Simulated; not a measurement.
Records of electronic-structure calculations.

```cif
data_au15s
_symmetry_space_group_name_H-M 'P 1'
_symmetry_Int_Tables_number 1
_cell_length_a 12.2400
_cell_length_b 2.8850
_cell_length_c 24.7599
_cell_angle_alpha 90.000
_cell_angle_beta 90.000
_cell_angle_gamma 90.000
_cell_volume 874.33
loop_
_atom_site_label
_atom_site_type_symbol
_atom_site_fract_x
_atom_site_fract_y
_atom_site_fract_z
_atom_site_occupancy
Au1 Au 0.00000 0.00000 0.34330 1
Au2 Au 0.33333 0.00000 0.34330 1
Au3 Au 0.66667 0.00000 0.34330 1
Au4 Au 0.16667 0.50000 0.40156 1
Au5 Au 0.50000 0.50000 0.40156 1
Au6 Au 0.83333 0.50000 0.40156 1
Au7 Au 0.00000 0.00000 0.46011 1
Au8 Au 0.33407 0.00000 0.45672 1
Au9 Au 0.66593 0.00000 0.45672 1
Au10 Au 0.16429 0.50000 0.51767 1
Au11 Au 0.50000 0.50000 0.52027 1
Au12 Au 0.83571 0.50000 0.51767 1
Au13 Au 0.00000 0.00000 0.57654 1
Au14 Au 0.33037 0.00000 0.56742 1
Au15 Au 0.66963 0.00000 0.56742 1
S16 S 0.00000 0.50000 0.65097 1
_calc_subject 'Simulated STM of Au(110)-(1x3)-S, shortbridge site'
_calc_method 'plane-wave DFT, LDA, built-in PAW; Tersoff-Hamann images (and 4 further levels or steps)'
_calc_program 'unnamed code'
_calc_settings_of_one_run 'cutoff 420 eV, 6×20×1 k-mesh, Fermi-Dirac occupations, smearing width 0.05 eV, surface Au(110)-(1x3)-S, shortbridge site, biases (-0.2, -0.7, -1.5, 0.2, 0.7, 1.5) V, heights (3, 5) Å, PAW set soft 2'
_calc_cost '6 runs, 35 min in all on 4 threads of Arm Neoverse V1, shared host (the runs of this entry)'
_calc_notes 'This run has no spin polarisation although its electron count is odd. The program’s warnings: xc potential rough in thin density. The in-plane cell was held at the value typed in, not relaxed. Spin-orbit coupling is left out, which matters for the bands of elements this heavy.'
_calc_work_function '5.83 eV'
_calc_filled_states_sample_bias_minus_0p2_v_setpoint_the_mean_density_at_5_a 'corrugation 2.0 Å, highest over S'
_calc_filled_states_sample_bias_minus_0p7_v_setpoint_the_mean_density_at_5_a 'corrugation 1.8 Å, highest over S'
_calc_filled_states_sample_bias_minus_1p5_v_setpoint_the_mean_density_at_3_a 'corrugation 1.8 Å, highest over S'
_calc_filled_states_sample_bias_minus_1p5_v_setpoint_the_mean_density_at_5_a 'corrugation 1.5 Å, highest over S'
_calc_empty_states_sample_bias_plus_0p2_v_setpoint_the_mean_density_at_5_a 'corrugation 2.0 Å, highest over S'
_calc_empty_states_sample_bias_plus_0p7_v_setpoint_the_mean_density_at_5_a 'corrugation 2.0 Å, highest over S'
_calc_empty_states_sample_bias_plus_1p5_v_setpoint_the_mean_density_at_3_a 'corrugation 1.6 Å, highest over S'
_calc_empty_states_sample_bias_plus_1p5_v_setpoint_the_mean_density_at_5_a 'corrugation 1.2 Å, highest over S'
```

[Logs are printed without paths, hosts, clocks, repeated set-up lines and the standing remarks that a program may print on its own settings, such as how far it seeks lower states.]

[Hosts, paths, dates, database ids (printed as entryN), source tags and the programs' standing remarks are cut or masked in the printed files.]
